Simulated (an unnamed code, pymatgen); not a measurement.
# Diffraction from NiSn₅ with strain component yy

Space group P-6m2 (no. 187), a = 3.3403 Å, c = 14.4757 Å.

| site | atom | x | y | z |
| --- | --- | --- | --- | --- |
| 2i | Sn | 2/3 | 1/3 | 0.1212 |
| 2g | Sn | 0 | 0 | 0.3104 |
| 1f | Sn | 2/3 | 1/3 | 1/2 |
| 1a | Ni | 0 | 0 | 0 |

The structure is made up (other elements in a known structure type) and was relaxed with DFT (PBEsol) in that symmetry; it need not be stable.

The pattern is calculated, not measured: kinematic powder X-ray diffraction, neutral independent atoms without anomalous dispersion, Lorentz-polarisation factor of an unpolarised beam without monochromator (pymatgen; no thermal factor). The library's third form-factor coefficient of Sn was corrected from 2.118 to 2.78.

Radiation: Co Kα (mean) X-rays, λ = 1.79026 Å; lines of intensity 0.1 or more. The frame has x along a, y in the ab plane and z along c*. The series: strain component yy, fractional coordinates held.

Lines within 0.002° are merged and each list is scaled to its strongest, cut at its first lines and, in the strained lists, at 1. Unstrained pattern:

```csv
2θ (°),d (Å),I,hkl
7.090,14.4757,4.5,001
14.208,7.2378,0.6,002
28.641,3.6189,0.3,004
36.020,2.8951,24.2,005
36.051,2.8927,37.1,100
36.789,2.8367,2.9,101
38.931,2.6861,23.0,102
42.297,2.4810,100.0,103
43.557,2.4126,6.1,006
46.675,2.2596,9.5,104
51.298,2.0680,1.6,007
51.880,2.0463,16.8,105
57.779,1.8528,6.3,106
59.299,1.8095,0.9,008
64.293,1.6823,3.5,107
64.819,1.6701,26.7,110
65.302,1.6591,0.1,111
67.632,1.6084,0.8,009
71.395,1.5341,20.0,108
72.355,1.5164,0.2,114
76.394,1.4476,2.4,0 0 10
76.450,1.4467,17.0,115
```

Strain -0.005: cell a = 3.3403 Å, b = 3.3277 Å, c = 14.4757 Å, α = 90.00°, β = 90.00°, γ = 120.12°; space group Amm2.

```
2θ (°)      I          hkl
 7.090    6.7          001
36.020   36.4          005
36.098   37.1  1 -1 0, 100
36.238   18.4          010
36.835    2.9  1 -1 1, 101
36.973    1.4          011
38.975   23.0  1 -1 2, 102
39.106   11.4          012
42.338  100.0  1 -1 3, 103
42.461   49.6          013
43.557    9.2          006
46.713    9.5  1 -1 4, 104
46.827    4.7          014
51.298    2.4          007
51.916   16.8  1 -1 5, 105
52.021    8.4          015
57.812    6.3  1 -1 6, 106
57.910    3.1          016
59.299    1.3          008
64.324    3.5  1 -1 7, 107
64.416    1.7          017
64.819   13.4       2 -1 0
65.093   26.4  1 -2 0, 110
67.632    1.2          009
71.424   20.1  1 -1 8, 108
71.511   10.0          018
```

Strain -0.01: cell a = 3.3403 Å, b = 3.3152 Å, c = 14.4757 Å, α = 90.00°, β = 90.00°, γ = 120.25°; space group Amm2.

| 2θ (°) | I | hkl |
| --- | --- | --- |
| 7.090 | 6.7 | 001 |
| 36.020 | 36.5 | 005 |
| 36.146 | 37.1 | 1 -1 0, 100 |
| 36.428 | 18.1 | 010 |
| 36.882 | 2.9 | 1 -1 1, 101 |
| 37.159 | 1.4 | 011 |
| 39.020 | 23.0 | 1 -1 2, 102 |
| 39.284 | 11.3 | 012 |
| 42.380 | 100.0 | 1 -1 3, 103 |
| 42.627 | 49.2 | 013 |
| 43.557 | 9.2 | 006 |
| 46.752 | 9.5 | 1 -1 4, 104 |
| 46.981 | 4.7 | 014 |
| 51.298 | 2.4 | 007 |
| 51.951 | 16.9 | 1 -1 5, 105 |
| 52.163 | 8.3 | 015 |
| 57.845 | 6.3 | 1 -1 6, 106 |
| 58.042 | 3.1 | 016 |
| 59.299 | 1.3 | 008 |
| 64.355 | 3.5 | 1 -1 7, 107 |
| 64.540 | 1.7 | 017 |
| 64.819 | 13.4 | 2 -1 0 |
| 65.372 | 26.2 | 1 -2 0, 110 |
| 67.632 | 1.2 | 009 |
| 71.453 | 20.1 | 1 -1 8, 108 |
| 71.629 | 10.0 | 018 |

Strain -0.02: cell a = 3.3403 Å, b = 3.2903 Å, c = 14.4757 Å, α = 90.00°, β = 90.00°, γ = 120.50°; space group Amm2.

```tsv
2θ (°)	I	hkl
7.090	6.8	001
36.020	36.7	005
36.243	37.0	1 -1 0, 100
36.813	17.7	010
36.977	2.9	1 -1 1, 101
37.538	1.4	011
39.111	23.0	1 -1 2, 102
39.645	11.1	012
42.465	100.0	1 -1 3, 103
42.965	48.4	013
43.557	9.3	006
46.831	9.5	1 -1 4, 104
47.294	4.6	014
51.298	2.4	007
52.024	16.9	1 -1 5, 105
52.453	8.2	015
57.913	6.3	1 -1 6, 106
58.312	3.1	016
59.299	1.3	008
64.419	3.5	1 -1 7, 107
64.794	1.7	017
64.819	13.5	2 -1 0
65.939	25.6	1 -2 0, 110
67.632	1.2	009
71.514	20.2	1 -1 8, 108
71.871	9.9	018
```

At strain -0.02, 103 at 42.297° splits into 42.465° (1 -1 3+103) and 42.965° (013); 100 at 36.051° splits into 36.243° (1 -1 0+100) and 36.813° (010); 110 at 64.819° splits into 64.819° (2 -1 0) and 65.939° (1 -2 0+110); 005 at 36.020° hardly moves. The symmetry falls from P-6m2 to Amm2. A line shifts by Δ(2θ) = −2 tan θ Δd/d, more at high angle for equal Δd/d.

Measured cost of this study's runs, whether or not they are used above (NiSn5), all on 4 threads of Arm Neoverse V1, shared host:

| program | run | level | atoms | k-mesh | cutoff | runs | wall time |
| --- | --- | --- | --- | --- | --- | --- | --- |
| pymatgen | X-ray powder pattern | – | – | – | – | 4 | 1.4 s each |
| unnamed code | cell relaxation | PBEsol, spin-polarised | 6 | 9×9×2 | 420 eV | 1 | 1.9 min |

[Logs are printed without paths, hosts, clocks, repeated set-up lines and the standing remarks that a program may print on its own settings, such as how far it seeks lower states.]

[A formula made up here can match a known compound.]
